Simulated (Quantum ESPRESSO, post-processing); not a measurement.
# 2H-MoSe2, 2 layers, AA' stacking, stepped through the field along the normal, part 4 of 4

Wanted: a table for 2H-MoSe2, 2 layers, AA' stacking against the field along the normal, and what can be fitted to it.

Quantum ESPRESSO 7.5; plane-wave DFT, PBE, GBRV ultrasoft pseudopotentials.

So far. Step 2 (Relaxing cell and ions of the reference):  The last row is no step: it is a fresh SCF in the final cell with a new plane-wave basis, +1 meV from the row before. Step 5 (Band structure, 0 V/Å): Along this path the valence top lies at Γ and the conduction bottom between K and Γ.

## Step 7: Ground state, 0.4 V/Å

The input, m9.scf.in:

```
&control
  prefix = 'm9.scf'
  outdir = './out'
  pseudo_dir = './pseudo'
  calculation = 'scf'
  tprnfor = .true.
  tefield = .true.
  dipfield = .true.
/
&system
  ibrav = 0
  nat = 6
  ntyp = 2
  ecutwfc = 40
  ecutrho = 200
  occupations = 'smearing'
  smearing = 'fd'
  degauss = 0.002
  edir = 3
  emaxpos = 0.97
  eopreg = 0.04
  eamp = 0.00777876
  nbnd = 32
/
&electrons
  conv_thr = 1e-09
  mixing_beta = 0.4
  electron_maxstep = 120
  mixing_mode = 'plain'
  startingpot = 'file'
/
ATOMIC_SPECIES
  Se  78.9710  se_pbe_v1.uspp.F.UPF
  Mo  95.9500  mo_pbe_v1.uspp.F.UPF
CELL_PARAMETERS angstrom
  3.28175347800000 0.00000000000000 0.00000000000000
  -1.64087673900000 2.84208188000000 0.00000000000000
  0.00000000000000 0.00000000000000 27.26212734700000
ATOMIC_POSITIONS crystal
  Se  0.333333333300 0.666666666700 0.320599441100
  Mo  0.000000000000 0.000000000000 0.382002091400
  Se  0.333333333300 0.666666666700 0.443413691500
  Se  0.000000000000 0.000000000000 0.556586308500
  Mo  0.333333333300 0.666666666700 0.617997908600
  Se  0.000000000000 0.000000000000 0.679400558900
K_POINTS automatic
  12 12 1 0 0 0
```

Run with:

```
$ cp -r out/m0.scf.save out/m9.scf.save
$ OMP_NUM_THREADS=1 mpirun -n 4 pw.x -nk 4 -in m9.scf.in > m9.scf.out
```

What it wrote:

```text
[banner, memory and clock lines left out]
Program PWSCF v.7.5 starts
[...]
number of electrons       =        52.00
     number of Kohn-Sham states=           32
     kinetic-energy cutoff     =      40.0000  Ry
     charge density cutoff     =     200.0000  Ry
[...]
number of k points=    74  Fermi-Dirac smearing, width (Ry)=  0.0020
[...]
Dense  grid:    81675 G-vectors     FFT dimensions: (  27,  27, 240)
[...]
The initial density is read from file :
[...]
negative rho (up, down):  3.012E-03 0.000E+00
[...]
Starting wfcs are   42 randomized atomic wfcs
[...]
negative rho (up, down):  1.439E-03 0.000E+00
[...]
estimated scf accuracy    <      14.20088523 Ry
[...]
negative rho (up, down):  5.337E-05 0.000E+00
[...]
estimated scf accuracy    <    4550.66635276 Ry
[...]
negative rho (up, down):  7.985E-05 0.000E+00
[...]
estimated scf accuracy    <     357.19738941 Ry
[...]
negative rho (up, down):  7.210E-05 0.000E+00
[...]
estimated scf accuracy    <       0.85998754 Ry
[...]
negative rho (up, down):  7.581E-05 0.000E+00
[...]
estimated scf accuracy    <       0.07417092 Ry
[...]
negative rho (up, down):  8.601E-05 0.000E+00
[...]
estimated scf accuracy    <       0.05059807 Ry
[...]
negative rho (up, down):  1.387E-04 0.000E+00
[...]
estimated scf accuracy    <       0.04853879 Ry
[...]
negative rho (up, down):  2.223E-04 0.000E+00
[...]
estimated scf accuracy    <       0.04322969 Ry
[...]
negative rho (up, down):  3.242E-04 0.000E+00
[...]
estimated scf accuracy    <       0.03859966 Ry
[...]
negative rho (up, down):  1.514E-03 0.000E+00
[...]
estimated scf accuracy    <       0.03231089 Ry
[...]
negative rho (up, down):  2.391E-03 0.000E+00
[...]
estimated scf accuracy    <       0.01605926 Ry
[...]
negative rho (up, down):  2.718E-03 0.000E+00
[...]
estimated scf accuracy    <       0.00909960 Ry
[...]
negative rho (up, down):  4.632E-03 0.000E+00
[...]
estimated scf accuracy    <       0.00279859 Ry
[...]
negative rho (up, down):  3.061E-03 0.000E+00
[...]
estimated scf accuracy    <       0.00065852 Ry
[...]
negative rho (up, down):  2.854E-03 0.000E+00
[...]
estimated scf accuracy    <       0.00003179 Ry
[...]
negative rho (up, down):  2.976E-03 0.000E+00
[...]
estimated scf accuracy    <       0.00003334 Ry
[...]
negative rho (up, down):  2.972E-03 0.000E+00
[...]
estimated scf accuracy    <       0.00000268 Ry
[...]
negative rho (up, down):  2.969E-03 0.000E+00
[...]
estimated scf accuracy    <       0.00000036 Ry
[...]
negative rho (up, down):  2.995E-03 0.000E+00
[...]
estimated scf accuracy    <       0.00000022 Ry
[...]
negative rho (up, down):  2.994E-03 0.000E+00
[...]
estimated scf accuracy    <       0.00000001 Ry
[...]
negative rho (up, down):  2.996E-03 0.000E+00
[...]
estimated scf accuracy    <          1.9E-09 Ry
[...]
negative rho (up, down):  2.996E-03 0.000E+00
[...]
Computed dipole along edir(3) :
        Dipole                0.4395 Ry au,          1.1171 Debye
        Dipole field          0.0032 Ry au,
        E field amplitude [Ha a.u.]:  7.7788E-03
        Potential amp.        0.4511 Ry
        Total length         49.4572 bohr
[...]
the Fermi energy is     2.9062 ev
!    total energy              =    -453.38725184 Ry
     estimated scf accuracy    <          3.2E-10 Ry
     smearing contrib. (-TS)   =      -0.00000000 Ry
     internal energy E=F+TS    =    -453.38725184 Ry
[...]
one-electron contribution =   -2920.73584694 Ry
     hartree contribution      =    1467.36718106 Ry
     xc contribution           =    -157.71228136 Ry
     ewald contribution        =    1157.69911842 Ry
     electric field correction =      -0.00542303 Ry
     convergence has been achieved in  22 iterations
     negative rho (up, down):  2.996E-03 0.000E+00
[...]
Total force =     0.008399     Total SCF correction =     0.000111
[...]
```

The job ended after 3.4 min (4 MPI ranks of Arm Neoverse V2, shared host; peak memory 0.85 GiB; 13 min of CPU time).

Read from the output:

- free energy: -6168.6478 eV
- Fermi energy: 2.906 eV
- dipole along the normal: 0.2326 e·Å
- valence top, on the run's zero: 2.394 eV
- conduction bottom, on the run's zero: 3.491 eV
- gap by band count: 1.097 eV

## Step 8: Self-consistent run, -0.4 V/Å

m10.scf.in, as its differences from the input of step 7:

```diff
@@ -1,3 +1,3 @@
 &control
-  prefix = 'm9.scf'
+  prefix = 'm10.scf'
   outdir = './out'
@@ -21,3 +21,3 @@
   eopreg = 0.04
-  eamp = 0.00777876
+  eamp = -0.00777876
   nbnd = 32
```

Run with:

```
$ cp -r out/m0.scf.save out/m10.scf.save
$ OMP_NUM_THREADS=1 mpirun -n 4 pw.x -nk 4 -in m10.scf.in > m10.scf.out
```

What it wrote:

```text
[banner, memory and clock lines left out]
Program PWSCF v.7.5 starts
[...]
number of electrons       =        52.00
     number of Kohn-Sham states=           32
     kinetic-energy cutoff     =      40.0000  Ry
     charge density cutoff     =     200.0000  Ry
[...]
number of k points=    74  Fermi-Dirac smearing, width (Ry)=  0.0020
[...]
Dense  grid:    81675 G-vectors     FFT dimensions: (  27,  27, 240)
[...]
The initial density is read from file :
[...]
negative rho (up, down):  3.012E-03 0.000E+00
[...]
Starting wfcs are   42 randomized atomic wfcs
[...]
negative rho (up, down):  2.149E-03 0.000E+00
[...]
estimated scf accuracy    <      13.80456637 Ry
[...]
negative rho (up, down):  8.112E-04 0.000E+00
[...]
estimated scf accuracy    <    4607.47339848 Ry
[...]
negative rho (up, down):  8.489E-04 0.000E+00
[...]
estimated scf accuracy    <     362.37039990 Ry
[...]
negative rho (up, down):  7.366E-04 0.000E+00
[...]
estimated scf accuracy    <       0.96008704 Ry
[...]
negative rho (up, down):  7.232E-04 0.000E+00
[...]
estimated scf accuracy    <       0.07292815 Ry
[...]
negative rho (up, down):  7.825E-04 0.000E+00
[...]
estimated scf accuracy    <       0.04569357 Ry
[...]
negative rho (up, down):  9.479E-04 0.000E+00
[...]
estimated scf accuracy    <       0.04252142 Ry
[...]
negative rho (up, down):  1.028E-03 0.000E+00
[...]
estimated scf accuracy    <       0.03540270 Ry
[...]
negative rho (up, down):  1.067E-03 0.000E+00
[...]
estimated scf accuracy    <       0.03151421 Ry
[...]
negative rho (up, down):  1.472E-03 0.000E+00
[...]
estimated scf accuracy    <       0.02950479 Ry
[...]
negative rho (up, down):  2.410E-03 0.000E+00
[...]
estimated scf accuracy    <       0.01309397 Ry
[...]
negative rho (up, down):  2.685E-03 0.000E+00
[...]
estimated scf accuracy    <       0.00785582 Ry
[...]
negative rho (up, down):  5.018E-03 0.000E+00
[...]
estimated scf accuracy    <       0.00523569 Ry
[...]
negative rho (up, down):  3.373E-03 0.000E+00
[...]
estimated scf accuracy    <       0.00054611 Ry
[...]
negative rho (up, down):  3.021E-03 0.000E+00
[...]
estimated scf accuracy    <       0.00006917 Ry
[...]
negative rho (up, down):  2.979E-03 0.000E+00
[...]
estimated scf accuracy    <       0.00003734 Ry
[...]
negative rho (up, down):  3.018E-03 0.000E+00
[...]
estimated scf accuracy    <       0.00000311 Ry
[...]
negative rho (up, down):  2.997E-03 0.000E+00
[...]
estimated scf accuracy    <       0.00000219 Ry
[...]
negative rho (up, down):  2.994E-03 0.000E+00
[...]
estimated scf accuracy    <       0.00000052 Ry
[...]
negative rho (up, down):  2.999E-03 0.000E+00
[...]
estimated scf accuracy    <       0.00000008 Ry
[...]
negative rho (up, down):  2.997E-03 0.000E+00
[...]
estimated scf accuracy    <          1.5E-09 Ry
[...]
negative rho (up, down):  2.996E-03 0.000E+00
[...]
Computed dipole along edir(3) :
        Dipole               -0.4395 Ry au,         -1.1171 Debye
        Dipole field         -0.0032 Ry au,
        E field amplitude [Ha a.u.]: -7.7788E-03
        Potential amp.       -0.4511 Ry
        Total length         49.4572 bohr
[...]
the Fermi energy is     2.7784 ev
!    total energy              =    -453.38725174 Ry
     estimated scf accuracy    <          3.7E-10 Ry
     smearing contrib. (-TS)   =      -0.00000000 Ry
     internal energy E=F+TS    =    -453.38725174 Ry
[...]
one-electron contribution =   -2920.73573278 Ry
     hartree contribution      =    1467.36707047 Ry
     xc contribution           =    -157.71228499 Ry
     ewald contribution        =    1157.69911842 Ry
     electric field correction =      -0.00542287 Ry
     convergence has been achieved in  22 iterations
     negative rho (up, down):  2.996E-03 0.000E+00
[...]
Total force =     0.008399     Total SCF correction =     0.000108
[...]
```

Wall time 3.3 min (4 MPI ranks); peak memory 0.85 GiB.

This step gave:

| Property | Result |
| --- | --- |
| Fermi energy | 2.778 eV |
| dipole along the normal | -0.2326 e·Å |
| valence top, on the run's zero | 2.266 eV |
| conduction bottom, on the run's zero | 3.363 eV |

## Step 9: The series side by side

The series in one table, energies over the lowest:

```csv
the field along the normal,dipole (e Å),gap along the path (eV),"upper vacuum line at the top atoms, over the zero (eV)","lower vacuum line at the bottom atoms, over the zero (eV)",energy (eV)
-0.4 V/Å,-0.2326,1.097,5.369,4.771,0.0000
-0.3 V/Å,-0.1744,1.126,5.299,4.851,0.0203
-0.2 V/Å,-0.1162,1.148,5.228,4.929,0.0349
-0.1 V/Å,-0.05804,1.162,5.155,5.007,0.0436
-0.05 V/Å,-0.02911,1.165,5.119,5.044,0.0458
0 V/Å,2.082e-05,1.166,5.081,5.082,0.0465
0.05 V/Å,0.02911,1.165,5.043,5.119,0.0458
0.1 V/Å,0.05804,1.162,5.007,5.155,0.0436
0.2 V/Å,0.1162,1.148,4.929,5.228,0.0349
0.3 V/Å,0.1744,1.126,4.851,5.299,0.0203
0.4 V/Å,0.2326,1.097,4.77,5.369,0.0000
```

## Step 10: By hand

4πα/A = 180.95 × 0.5808 e Å²/V / 9.327 Å² = 11.27 Å.

In linear response the energy changes by −(p₀ + p)E/2: at 0.2 V/Å, −(0.0000 + 0.1162) × 0.2/2 = -0.0116 eV; the runs give -0.0116 eV.

## Step 11: Summary of results

```json
{
  "4πα/A from the weak fields": "11.27 Å",
  "gap along the path, at -0.4 V/Å and at 0.4 V/Å": "1.10, 1.10 eV",
  "upper vacuum line at the top atoms, over the zero, at -0.4 V/Å and at 0.4 V/Å": "5.37, 4.77 eV",
  "lower vacuum line at the bottom atoms, over the zero, at -0.4 V/Å and at 0.4 V/Å": "4.77, 5.37 eV"
}
```

The series holds 11 members; 4πα/A from the weak fields: 11.27 Å (PBE, GBRV ultrasoft). The strongest fields leave the weak-field line by 0.1 % of the induced dipole. From -0.4 V/Å to 0.4 V/Å the gap along the path goes from 1.10 to 1.10 eV by way of 1.17 at 0 V/Å. From -0.4 V/Å to 0.4 V/Å the upper vacuum line at the top atoms, over the zero falls from 5.37 to 4.77 eV. From -0.4 V/Å to 0.4 V/Å the lower vacuum line at the bottom atoms, over the zero rises from 4.77 to 5.37 eV. Ions are held; semilocal gaps are too small; in strong fields empty levels can belong to the vacuum; one stacking.

[Logs are printed without paths, hosts, clocks, repeated set-up lines and the standing remarks that a program may print on its own settings, such as how far it seeks lower states.]

[Hosts, paths, dates, database ids (printed as entryN), source tags and the programs' standing remarks are cut or masked in the printed files.]

[Maps of the electrostatic potential energy from the unnamed code leave out the sawtooth potential of an applied field or a dipole correction, so their vacuum need not be flat; planar profiles and work functions include it.]
